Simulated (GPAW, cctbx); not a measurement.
# TePd: what bonding does to one electron reflection, worked out

TePd, P6_3/mmc (no. 194), a = 3.7111 Å, b = 3.7111 Å, c = 7.3333 Å, α = 90.00°, β = 90.00°, γ = 120.00°.

```csv
atom,mult.,x,y,z
Te1,2,0,0,0
Pd1,2,1/3,2/3,1/4
```

The structure was built from the NiAs structure type, with a starting volume within about 10 % of a database entry's, and then relaxed; it need not be the stable form.

A DFT run (GPAW, PBE, 450 eV, 7×7×3 k-points (along the axes of the calculation cell), Fermi–Dirac width 0.1 eV) gives the static X-ray structure factor of 002 as 9.757 e for the conventional cell; superposed free atoms give 9.451 e. **Problem.** Find the Fourier component V of the crystal potential and the two-beam extinction distance at 120 kV in both cases.

## Step 1: Geometry

The cell volume is Ω = 87.47 Å³ and d(002) = 3.6667 Å, so g = 1/d = 0.2727 Å⁻¹.

## Step 2: The nuclei

Electrons feel nuclei as well as electrons, so the nuclear charges are summed with the same phases.

Phase sums Σ exp(2πi h·x), turned so that the total is real and positive: Te +2.000, Pd -2.000. Then F_Z = 52 × (+2.000) + 46 × (-2.000) = 12.00 e. The electron term has the same sign for this reflection.

## Step 3: Mott–Bethe

Poisson's equation, term by term, gives V = (e/4πε₀)(F_Z − F)/(πΩg²), with e/4πε₀ = 14.3996 V Å.

The prefactor is 14.3996 × 3.6667²/(π × 87.47) = 0.70455 V per electron. Free atoms: (12.00 − 9.451) × 0.70455 = 1.796 V. Crystal: (12.00 − 9.757) × 0.70455 = 1.580 V. F changes by +3.24 % and V by -12.0 %: the same 0.31 e is measured against F_Z − F = 2.5 e in place of F = 9.5 e.

## Step 4: Extinction distance

In the two-beam case ξ = 1/(λU) with U = 2γm₀eV/h², that is ξ = 150.41 V Å²/(γλV).

At 120 kV, λ = 0.03349 Å and γ = 1.2348. Free atoms: ξ = 2025 Å. Crystal: ξ = 2301 Å. The thickness fringes go as sin²(πt/ξ), so the two patterns slip by a quarter of a period when t|1/ξ₁ − 1/ξ₀| = 1/4, at t ≈ 422 nm. Thermal motion, absorption and many-beam coupling, left out here, change a real pattern.

## Step 5: Answer

V(002) is 1.58 V against 1.80 V, and ξ is 2301 against 2025 Å. Limits: static atoms, two beams.

Wall times of the underlying runs (TePd), on shared hosts:

| program | run | level | atoms | k-mesh | cutoff | hardware | wall time |
| --- | --- | --- | --- | --- | --- | --- | --- |
| GPAW | relaxation | PBE | 4 | 5×5×3 | 570 eV | 4 MPI ranks of Arm Neoverse V1 | 58 s |
| GPAW | SCF and density | PBE | 4 | 7×7×3 | 450 eV | 4 MPI ranks of Arm Neoverse V1 | 9.7 s |
| cctbx | structure factors | – | – | – | – | 1 thread of Arm Neoverse V1 | 0.33 s |

Each time is that of one step. Some steps read the files of earlier runs, which need not all be listed here.

[Outputs are excerpts: Python notices, other lines and further rows are left out; steps that failed or that the build refused (PBEsol, TPSS) are not shown.]

[Logs are printed without paths, hosts, clocks, repeated set-up lines and the standing remarks that a program may print on its own settings, such as how far it seeks lower states.]
